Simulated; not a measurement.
## W2N monolayer: a soft mode frozen in

Wanted: the energy along a soft mode of W2N monolayer and the structure at the end.

Program: an electronic-structure code. Level of theory: DFT PBEsol, scalar-relativistic, plane waves, PAW. Results are calculated unless marked as measured.

## 1. Starting point

The cell holds 3 atoms: 1 N and 2 W. Cell: a = 2.757 Å, b = 2.757 Å, c = 28.600 Å, α = 90.0°, β = 90.0°, γ = 120.0°. Vacuum lies along c.

## 2. The dispersion

The cell comes from relaxations at this level that are not shown. Stability and thermal properties need the whole zone. Linear response on a 6×6×1 q mesh gives force constants as far as a supercell of that size would.

input.yaml

```yaml
crystal:
  lattice:
    - [2.7572366177, 0.0, 0.0]
    - [-1.3786183089, 2.3878369552, 0.0]
    - [0.0, 0.0, 28.6]
  atoms:
    - { symbol: "N", position: [0.0, 0.0, 0.3496503497] }
    - { symbol: W, position: [0.3333333333, 0.6666666667, 0.3999103818] }
    - { symbol: W, position: [0.6666666667, 0.3333333333, 0.2993903176] }
  periodic: [true, true, false]
kpoints:
  mp_grid: { grid: [18, 18, 1] }
hamiltonian:
  xc: pbesol
scf:
  occupations: { method: methfessel_paxton, width: 0.15 }
output:
  eigenvalues: true
phonons:
  method: dfpt
  qmesh: [6, 6, 1]
  temperatures: { t_max: 1000, t_step: 50 }
  qpath:
    path:
      - [0.0, 0.0, 0.0]
      - [0.5, 0.0, 0.0]
      - [0.33333333, 0.33333333, 0.0]
      - [0.0, 0.0, 0.0]
    npoints: 10
```

Run with:

```bash
$ dft run input.yaml --threads 8 --pin off --max-ram 14336MiB --backend cpu --events-out ev --progress --plain --runs-dir out
```

Numbers of over 12 decimals in the logs are rounded to 6 here.

The program printed:

```text
Warning: crystal.symmetry: narrowed to the stabiliser of the run's FFT grids — unitary ops 12 → 6. A phonons.method: dfpt run fills in the rows of the dynamical matrix that it does not solve by its symmetry operations, which is exact only for operations that map its FFT grids onto themselves: filled in by any other, the frequencies could depend on the order in which like atoms are typed, or, by more than the grids' own error, on where the crystal sits among the grids' points. Excluded: 6 operations. The run can therefore solve more perturbations, solve them on more k-points, or both, and cost more. [rest of the remark cut]
Engine: dft, aarch64-unknown-linux-gnu
Pseudopotentials: kind: paw
Pseudopotential: N, paw, valence charge 5, recommended cutoff 420 eV (normal), N.paw
Pseudopotential: W, paw, valence charge 14, recommended cutoff 420 eV (normal), W.paw
Functional definition: PBEsol
  exchange = pbesol_x
  correlation = pbesol_c
Crystal: 3 atoms, lattice volume = 188.298 Å³
Basis set: ecut = 420 eV, 3677 PW (Γ), exchange–correlation on 40×40×384 points (8 copies of the dense FFT grid, shifted against one another)
Bands: 21, of which v1, the nominal top of the filled ones, is band 17 counted from 1 (16 counted from 0)
Symmetry: 12 space group operations
k-points: 37 of 324 (irreducible under 6 space group operations, time reversal used)
Non-local potential: N, projectors of the file, l = 0: 2, l = 1: 2, l = 2: 1
Non-local potential: W, projectors of the file, l = 0: 3, l = 1: 2, l = 2: 2, l = 3: 1
PAW form: soft (Blöchl's): semilocal exchange-correlation on the pseudo side does not see the compensation charge
PAW frozen core: N, regenerated for the run's functional, and the local potential with it (the file was generated under x = pbe(κ = 0.804, μ = 0.219515), c = pbe(β = 0.066725))
PAW frozen core: W, regenerated for the run's functional, and the local potential with it (the file was generated under x = pbe(κ = 0.804, μ = 0.219515), c = pbe(β = 0.066725))
PAW one-centre angular grid: N, 110 points (default); XC on 64 Gauss nodes
PAW one-centre angular grid: W, 590 points (default); XC on 64 Gauss nodes
Initial density: superposition of atomic densities (neutral atoms: chi_scale 0, normalization atom), corrected by the library's trained network
Initial wavefunctions: pseudopotential atomic-orbital guess
Functional: x = pbesol(κ = 0.804, μ = 0.123457), c = pbesol(β = 0.046)
SCF iter   1: F=—  HF=-20888.948624 eV  |F-HF|=—  |Δ(HF+E_count)|=         —  Δρ=1.11e-2  dr2=3.46e-1  ethr=1.77e-3  ⟨swp⟩=12.0  Hψ=6486  notcnv=0
preconditioner: auto → LDOS  [metal: Δε(μ)=0.021 eV  Ē_g=7.421 eV  σ=0.150 eV  W_gap=0.12  n_scr=18 (ndim 8)  ℏωp=11.2 eV  f_vac=0.737  D(μ)=1.98/eV (n_scr^D=12)  β→1.0]
SCF iter   2: F=—  HF=-20888.895551 eV  |F-HF|=—  |Δ(HF+E_count)|=   5.31e-2  S|Δr|=    0.00e0  Δρ=4.99e-3  dr2=3.33e-2  ethr=1.05e-3  ⟨swp⟩=2.9  Hψ=1800  notcnv=0  defer=7
SCF iter   3: F=—  HF=-20888.887856 eV  |F-HF|=—  |Δ(HF+E_count)|=   7.70e-3  S|Δr|=    0.00e0  Δρ=8.88e-4  dr2=1.45e-3  ethr=1.01e-4  ⟨swp⟩=3.6  Hψ=1558  notcnv=0  defer=7
SCF iter   4: F=—  HF=-20888.887762 eV  |F-HF|=—  |Δ(HF+E_count)|=   9.45e-5  S|Δr|=    0.00e0  Δρ=2.32e-4  dr2=3.78e-4  ethr=4.40e-6  ⟨swp⟩=3.8  Hψ=1856  notcnv=0  defer=7
SCF iter   5: F=—  HF=-20888.887709 eV  |F-HF|=—  |Δ(HF+E_count)|=   5.27e-5  S|Δr|=    0.00e0  Δρ=6.03e-5  dr2=1.77e-5  ethr=1.15e-6  ⟨swp⟩=3.9  Hψ=1628  notcnv=0  defer=7
SCF iter   6: F=—  HF=-20888.887708 eV  |F-HF|=—  |Δ(HF+E_count)|=   1.33e-6  S|Δr|=    0.00e0  Δρ=1.63e-5  dr2=1.64e-6  ethr=5.36e-8  ⟨swp⟩=4.3  Hψ=1935  notcnv=0  defer=7
SCF iter   7: F=—  HF=-20888.887850 eV  |F-HF|=—  |Δ(HF+E_count)|=   1.42e-4  S|Δr|=    0.00e0  Δρ=2.65e-6  dr2=1.47e-8  ethr=4.96e-9  ⟨swp⟩=3.8  Hψ=1665  notcnv=0  defer=7
SCF iter   8: F=—  HF=-20888.887850 eV  |F-HF|=—  |Δ(HF+E_count)|=   9.06e-8  S|Δr|=    0.00e0  Δρ=8.58e-7  dr2=1.20e-9  ethr=4.44e-11  ⟨swp⟩=4.4  Hψ=2245  notcnv=0  defer=7
SCF iter   9: F=—  HF=-20888.887850 eV  |F-HF|=—  |Δ(HF+E_count)|=   3.71e-9  S|Δr|=    0.00e0  Δρ=1.70e-7  dr2=6.64e-11  ethr=3.63e-12  ⟨swp⟩=3.8  Hψ=2006  notcnv=0  defer=7
SCF iter  10: F=-20888.887850 eV  HF=-20888.887850 eV  |F-HF|=7.28e-11  |Δ(HF+E_count)|=  1.60e-10  S|Δr|=    0.00e0  Δρ=4.71e-8  dr2=3.59e-12  ethr=1.00e-12  ⟨swp⟩=19.1  Hψ=7304  notcnv=0
SCF 1 converged in 10 iterations: F = -20888.887850 eV  dr2 = 3.59e-12
  greatest PAW one-centre occupation: 1.000 electrons in one spin orbital (limit 2), on the W atom at site 2 (counted from 0), in its partial waves of l = 0
phonons: the bands overlap, so this run is a metal and interpolates without the dipole-dipole term. If the crystal is really an insulator or semiconductor, its LO-TO splitting is missing
NSCF: frozen V_eff on 37 k-points
WARN: eigensolver did not converge in 2 slots of this pass, the one above among them; of largest residual over every band (k=7): 1 band(s) unlocked (lowest unlocked band 20, counted from 0; max residual 4.61e-4 eV among the unlocked bands, 4.61e-4 eV over every band); of lowest unlocked band (k=7): band 20
NSCF: frozen V_eff on 91 k-points
DFPT response loops at q = (0, 0, 0) (fractional): preconditioner auto → none (partly filled bands, converged f_vac=0.734); β = 0.50; Broyden in place of MSR1
NSCF: frozen V_eff on 342 k-points
DFPT response loops at q = (0, 0.166667, 0) (fractional): mixed as the last ones told, above
NSCF: frozen V_eff on 342 k-points
DFPT response loops at q = (0, 0.333333, 0) (fractional): mixed as the last ones told, above
NSCF: frozen V_eff on 182 k-points
DFPT response loops at q = (0, -0.5, 0) (fractional): mixed as the last ones told, above
NSCF: frozen V_eff on 648 k-points
DFPT response loops at q = (0.166667, 0.166667, 0) (fractional): mixed as the last ones told, above
NSCF: frozen V_eff on 648 k-points
DFPT response loops at q = (0.166667, 0.333333, 0) (fractional): mixed as the last ones told, above
NSCF: frozen V_eff on 342 k-points
DFPT response loops at q = (0.333333, 0.333333, 0) (fractional): mixed as the last ones told, above
SCF converged after 10 iterations
Stability not checked: this state was not tested for a lower state beside it, because cold or Methfessel-Paxton smearing, or corrected tetrahedra, fill the levels in a way that the test cannot read (fill_not_monotonic; see scf.lower_state_search)
Free energy (F): -20888.887850 eV
Harris-Foulkes:  -20888.887850 eV  (|F-HF|=7.28e-11)
Internal energy: -20888.888480 eV  (E = F + TS)
E sigma→0 (E₀):  -20888.888007 eV
Entropy (-TS):   0.000631 eV (0.210 meV/atom)
Fermi energy:    -5.417776 eV
--- Per-component energies (eV) ---
  E_band       = -1037.382359
  E_kinetic    = 1032.234643
  E_local      = -84195.197058  (includes V_loc(G=0)·N_el)
  E_nonlocal   = 52.748059
  E_hartree    = 41448.717518
  E_xc         = -588.034493
  E_vxc        = -550.761902  (∫ρ·V_xc dr)
  E_paw        = -16994.918776  (= ΣΔE_a)
  E_vpaw       = -273.841345  (= ΣTr[D̂ρ^β])
  E_aug_tail   = -0.000021  (compensation charges beyond the density's cutoff)
  E_ewald      = 38355.089964
  E_core_change = 0.471683  (= ΣΔE_core)
  E_smearing   = 0.000631  (= −TS)
  E_closure    = 0.000000  (closes the sum)
  Σ components = -20888.887850   (vs F -20888.887850, Δ=0.00e0)
--- Band table (eV; the first three rows and the last of 37) ---
  k-point 0: bands = [... 13 lower, -6.8718, -6.7039, -6.5393, -6.4913, -6.4913, -4.7098, -4.7098, -3.7274]
  k-point 1: bands = [... 13 lower, -7.1061, -6.7768, -6.7267, -6.3671, -6.1504, -4.8690, -4.7487, -3.6400]
  k-point 2: bands = [... 13 lower, -7.7121, -6.9336, -6.5987, -5.9993, -5.9355, -5.1090, -4.7603, -3.4818]
  k-point 36: bands = [... 13 lower, -7.0621, -7.0621, -6.7935, -4.7204, -4.7204, -3.0522, -3.0522, -2.2075]
--- Phonons (Γ-DFPT): 6 representative perturbations + reference (Σ response iterations 32) ---
  ASR residual: 4.875e-5 → 0.000e0 eV/Å²; symmetrization residual: 5.520e-6 eV/Å²
  The last average, over the group as it would stand without the narrowing to the FFT grids, took up to 4.602e-7 eV/Å² of the zone centre's force constants
  ASR residual per site (eV/Å²): 2.85e-5 4.88e-5 4.73e-5
  Γ frequencies (cm⁻¹): 0.00 0.00 0.00 93.98 93.98 146.82 332.16 332.16 609.24
--- Phonons (arbitrary-q DFPT): 7 irreducible q on the 6×6×1 mesh ---
  q = [0.0000, 0.0000, 0.0000] (star 1, of the zone-centre solve; hermiticity 5.99e-7, symmetrization 3.95e-11, taken by the last average 2.50e-8): -0.00 -0.00 -0.00 93.98 93.98 146.82 332.16 332.16 609.24
  q = [0.0000, 0.1667, 0.0000] (star 6, 9 solved perturbations on 171 of 324 k-point pairs; hermiticity 4.42e-7, symmetrization 3.68e-10, taken by the last average 3.32e-8): 42.04 67.86 80.54 88.05 119.24 145.95 305.88 346.86 592.21
  q = [0.0000, 0.3333, 0.0000] (star 6, 9 solved perturbations on 171 of 324 k-point pairs; hermiticity 4.06e-7, symmetrization 3.26e-10, taken by the last average 2.44e-8): 49.01 104.56 118.10 122.04 164.97 180.54 354.16 486.60 569.54
  q = [0.0000, -0.5000, 0.0000] (star 3, 9 solved perturbations on 91 of 324 k-point pairs; hermiticity 1.82e-5, symmetrization 2.19e-6, taken by the last average 5.71e-8): -80.48 136.22 142.93 165.53 185.74 207.41 393.26 504.83 585.66
  q = [0.1667, 0.1667, 0.0000] (star 6, 6 solved perturbations in 1485 linear systems a pass and spin channel, the states on 324 of 324 k-point pairs; hermiticity 3.85e-7, symmetrization 1.30e-10, taken by the last average 3.89e-8): 77.21 78.02 88.61 117.71 155.43 170.20 347.34 436.17 594.71
  q = [0.1667, 0.3333, 0.0000] (star 12, 9 solved perturbations on 324 of 324 k-point pairs: no pair is spared here; hermiticity 2.14e-7, symmetrization 0.00e0, taken by the last average 4.56e-8): -60.51 119.35 141.33 147.67 177.06 196.79 402.04 502.99 563.82
  q = [0.3333, 0.3333, 0.0000] (star 2, 6 solved perturbations in 705 linear systems a pass and spin channel, the states on 171 of 324 k-point pairs; hermiticity 1.69e-7, symmetrization 3.96e-8, taken by the last average 2.43e-8): 88.38 88.38 166.29 167.39 167.39 194.76 492.01 492.01 560.63
  sum rule: each row above includes the acoustic sum rule's correction from the zone centre's row sums; it moved no ω² by more than (0.74 cm⁻¹)²
  mesh force constants: q→R imaginary residual 4.18e-18; ASR residual 4.875e-5 → 0.000e0 eV/Å²; symmetrization residual 1.243e-14 eV/Å²
  interpolated dispersion: 31 rows × 9 modes
  density of states and harmonic sums: on the 30×30×1 q-mesh, interpolated from the force constants of a 6×6×1 supercell (no non-analytic term)
  largest difference from the sums on the solved wave vectors: F 1.24e-2 eV, S 1.24e-5 and C_V 1.46e-6 eV/K
  zero-point energy: 0.131380 eV/cell   skipped modes (ω ≤ 0): 47, of them read as no rigid motion or as one in doubt: 44 (4.967e-1 modes/cell left out, lowest -80.48 cm⁻¹)   left out of the sums: 5.56e-2 of the cell's modes: C_V's classical limit lies that fraction below 3 k_B per atom; for a crystal, a wire or a layer, F and S can be off by more, and a phonons.interpolated_qmesh denser along its periods is the remedy for the sampling
```

Elapsed: 8.2 min, on 8 threads of Arm Neoverse V2, shared host; peak memory 2.7 GiB; 63 min of CPU time.

This step gave:

```
gap on the k-mesh                                       : 0 eV
sum-rule residual before enforcement                    : 4.88e-5 eV/Å²
lowest frequency on the path                            : -80.48 cm⁻¹
point group                                             : -3m
highest frequency on the path or at a solved wavevector : 609.2 cm⁻¹
area per atom                                           : 2.195 Å²
highest optical mode at the zone centre (no LO-TO term) : 609.2 cm⁻¹
lowest optical zone-centre mode                         : 93.98 cm⁻¹
lowest mode on the q mesh (acoustic modes at Γ apart)   : -80.48 cm⁻¹
```

Frequencies (cm⁻¹) solved at each irreducible wavevector; negative means imaginary. Frequencies by wavevector, by row:

```csv
q in reciprocal lattice units,star,mode 1,mode 2,mode 3,mode 4,mode 5,mode 6,mode 7,mode 8,mode 9
0 0 0,1,0,0,0,94,94,146.8,332.2,332.2,609.2
0 0.1667 0,6,42,67.9,80.5,88,119.2,145.9,305.9,346.9,592.2
0 0.3333 0,6,49,104.6,118.1,122,165,180.5,354.2,486.6,569.5
0 -0.5 0,3,-80.5,136.2,142.9,165.5,185.7,207.4,393.3,504.8,585.7
0.1667 0.1667 0,6,77.2,78,88.6,117.7,155.4,170.2,347.3,436.2,594.7
0.1667 0.3333 0,12,-60.5,119.3,141.3,147.7,177.1,196.8,402,503,563.8
0.3333 0.3333 0,2,88.4,88.4,166.3,167.4,167.4,194.8,492,492,560.6
```

Interpolated from a 6×6×1 q mesh. Phonon branches along the path, in cm⁻¹:

```csv
point,branch 1,branch 2,branch 3,branch 4,branch 5,branch 6,branch 7,branch 8,branch 9
Γ,0,0,0,94,94,147,332,332,609
halfway,76,82,98,100,142,154,323,418,586
M,-80,136,143,166,186,207,393,505,586
halfway,-62,137,150,151,177,199,414,503,567
K,88,88,166,167,167,195,492,492,561
halfway,77,78,89,118,155,170,347,436,595
Γ,0,0,0,94,94,147,332,332,609
```

The phonon branches as a text plot (rows in cm⁻¹):

```
    595 |***********      ******                  ***************
    566 |           ******      ******************
    537 |
    509 |             *******************  ****
    480 |                               ***    *****
    451 |           **               ***   **
    422 |         **               **        **     **
    394 |                 *********            ***    ***
    365 |       **    ****                        **
    336 |*******  ****                              *************
    307 |   ******                                       ****
    279 |
    250 |
    221 |                   **
    193 |             ******************************
    164 |   **    ***************************************  **
    135 |***  ******  ***************        *******  *****  ****
    106 |***************             ****  **********************
     78 |   **********                  ***       ***********
     49 |   ******                    **   **            ****
     20 | ******      **             *            **       *****
     -9 |***                                                 ****
    -37 |                           *        **
    -66 |               ************           ***
         Γ                   M           K                      Γ
```

Symmetry leaves 7 wavevectors to solve. The lowest mode among them, the acoustic zeros apart, lies at q = (0, -0.5, 0) and is imaginary, 80.5i cm⁻¹, so the energy falls along it.

## 3. The mode frozen in, largest atomic shift 0 Å

The mode followed lies at q = (0, -0.5, 0) with frequency 80.5i cm⁻¹, the softest among the wavevectors solved. At small amplitude the distorted cell has space group no. 11 by a symmetry search on the positions. The undistorted cell that holds it gives the zero of energy on the same k mesh.

System of this step: W2N monolayer. The cell holds 6 atoms: 2 N and 4 W. Its edges and angles: a = 2.757 Å, b = 4.776 Å, c = 28.600 Å, α = 90.0°, β = 90.0°, γ = 90.0°. It derives from W2N. Vacuum lies along c.

input.yaml

```yaml
crystal:
  lattice:
    - [2.7572366177, 0.0, 0.0]
    - [0.0, 4.7756739104, 0.0]
    - [0.0, 0.0, 28.6]
  atoms:
    - { symbol: "N", position: [0.5, 0.5, 0.3496503497] }
    - { symbol: "N", position: [0.0, 0.0, 0.3496503497] }
    - { symbol: W, position: [0.0, 0.3333333333, 0.3999103818] }
    - { symbol: W, position: [0.5, 0.8333333333, 0.3999103818] }
    - { symbol: W, position: [0.5, 0.1666666667, 0.2993903176] }
    - { symbol: W, position: [1.0, 0.6666666667, 0.2993903176] }
  periodic: [true, true, false]
kpoints:
  mp_grid: { grid: [12, 8, 1] }
hamiltonian:
  xc: pbesol
scf:
  occupations: { method: methfessel_paxton, width: 0.15 }
output:
  forces: true
  stress: true
  eigenvalues: true
```

The program printed:

```text
[...]
Crystal: 6 atoms, lattice volume = 376.595 Å³
Basis set: ecut = 420 eV, 7353 PW (Γ), exchange–correlation on 40×64×384 points (8 copies of the dense FFT grid, shifted against one another)
Bands: 40, of which v1, the nominal top of the filled ones, is band 33 counted from 1 (32 counted from 0)
Symmetry: 8 space group operations
[...]
k-points: 35 of 96
[...]
k-point 0: bands = [... 29 lower, -6.5198, -6.4691, -6.4665, -6.2713, -5.2520, -4.6885, -4.6869, -4.4361, ... 3 higher]
  k-point 1: bands = [... 29 lower, -6.7220, -6.3121, -6.3004, -6.0971, -5.6276, -4.8789, -4.7337, -4.3941, ... 3 higher]
  k-point 2: bands = [... 29 lower, -6.5588, -6.4634, -6.3706, -5.8654, -5.8485, -5.1265, -4.7192, -4.5173, ... 3 higher]
  k-point 34: bands = [... 29 lower, -6.2696, -5.2506, -5.2506, -4.4358, -4.4358, -3.8626, -3.8626, -2.7823, ... 3 higher]
[key lines of the parts left out:]
SCF converged after 7 iterations
Free energy (F): -41777.769291 eV
Fermi energy:    -5.407266 eV
P = ½ c Tr σ = 0.0307 N/m
```

Elapsed: 4.7 s, on 8 threads; peak memory 1.2 GiB.

This step gave:

```yaml
energy_from_the_undistorted_cell: 0 meV/atom
```

## 4. The mode frozen in, largest atomic shift 0.08 Å

The atoms are moved along the unstable eigenvector, the largest shift by 0.08 Å, with the cell fixed.

The program solves this slab on a cell height of its own, 29.7 Å, in place of the one typed.

input.yaml, the sections that differ from step 3:

```yaml
crystal:
  lattice:
    - [2.7572366177, 0.0, 0.0]
    - [0.0, 4.7756739104, 0.0]
    - [0.0, 0.0, 28.6]
  atoms:
    - { symbol: "N", position: [0.5, 0.5167255687, 0.3494945819] }
    - { symbol: "N", position: [0.0, -0.0167255687, 0.3498061175] }
    - { symbol: W, position: [0.0, 0.3342573703, 0.3982109666] }
    - { symbol: W, position: [0.5, 0.8324092963, 0.4016097971] }
    - { symbol: W, position: [0.5, 0.1657426297, 0.3010897328] }
    - { symbol: W, position: [1.0, 0.6675907037, 0.2976909023] }
  periodic: [true, true, false]
# kpoints, hamiltonian, scf, output: as in step 3
```

The program printed:

```text
[...]
k-point 0: bands = [... 29 lower, -6.6096, -6.4654, -6.4490, -6.1889, -5.2987, -4.7984, -4.6716, -4.2377, ... 3 higher]
  k-point 1: bands = [... 29 lower, -6.7301, -6.3345, -6.2939, -6.0976, -5.6504, -4.9256, -4.7221, -4.2487, ... 3 higher]
  k-point 2: bands = [... 29 lower, -6.5664, -6.4571, -6.3619, -5.9221, -5.8365, -5.1313, -4.7162, -4.3955, ... 3 higher]
  k-point 34: bands = [... 29 lower, -6.2551, -5.3040, -5.3040, -4.4543, -4.4543, -3.7879, -3.7879, -2.7696, ... 3 higher]
[key lines of the parts left out:]
SCF converged after 8 iterations
Free energy (F): -41777.783995 eV
Fermi energy:    -5.439686 eV
P = ½ c Tr σ = -0.0129 N/m
```

Wall time 5 s (8 threads); peak memory 1.3 GiB.

This step gave:

| Item | Value |
| --- | --- |
| energy from the undistorted cell | -2.504 meV/atom |

The energy, extrapolated to zero smearing, is -2.50 meV/atom against the undistorted cell.

## 5. Energy along the mode, all amplitudes (two of the runs are shown above)

An imaginary frequency means negative curvature, so the energy should fall and then rise again as anharmonic terms take over.

Numbers from this step:

| Property | Result |
| --- | --- |
| depth at the lowest point sampled | 2.504 meV/atom |
| largest atomic shift at that point | 0.08 Å |

Table of energy from the parent by largest atomic shift:

```csv
largest atomic shift (Å),energy from the parent (meV/atom)
0.0000,0
0.0400,-0.854
0.0800,-2.50
0.1400,-0.418
0.2200,26.4
```

Displacement at unit largest shift by atom:

```csv
atom,x (Å),y (Å),z (Å),size
N1,0.000,0.998,-0.056,1.000
N2,0.000,-0.998,0.056,1.000
W3,0.000,0.055,-0.608,0.610
W4,0.000,-0.055,0.608,0.610
W5,0.000,-0.055,0.608,0.610
W6,0.000,0.055,-0.608,0.610
```

The lowest of the steps tried is at 0.08 Å, 2.50 meV/atom below the parent; the bottom of the well need not coincide with a step.

(Continued in part 2 of 3.)

[Logs are printed without paths, hosts, clocks, repeated set-up lines and the standing remarks that a program may print on its own settings, such as how far it seeks lower states.]

[Hosts, paths, dates, database ids (printed as entryN), source tags and the programs' standing remarks are cut or masked in the printed files.]
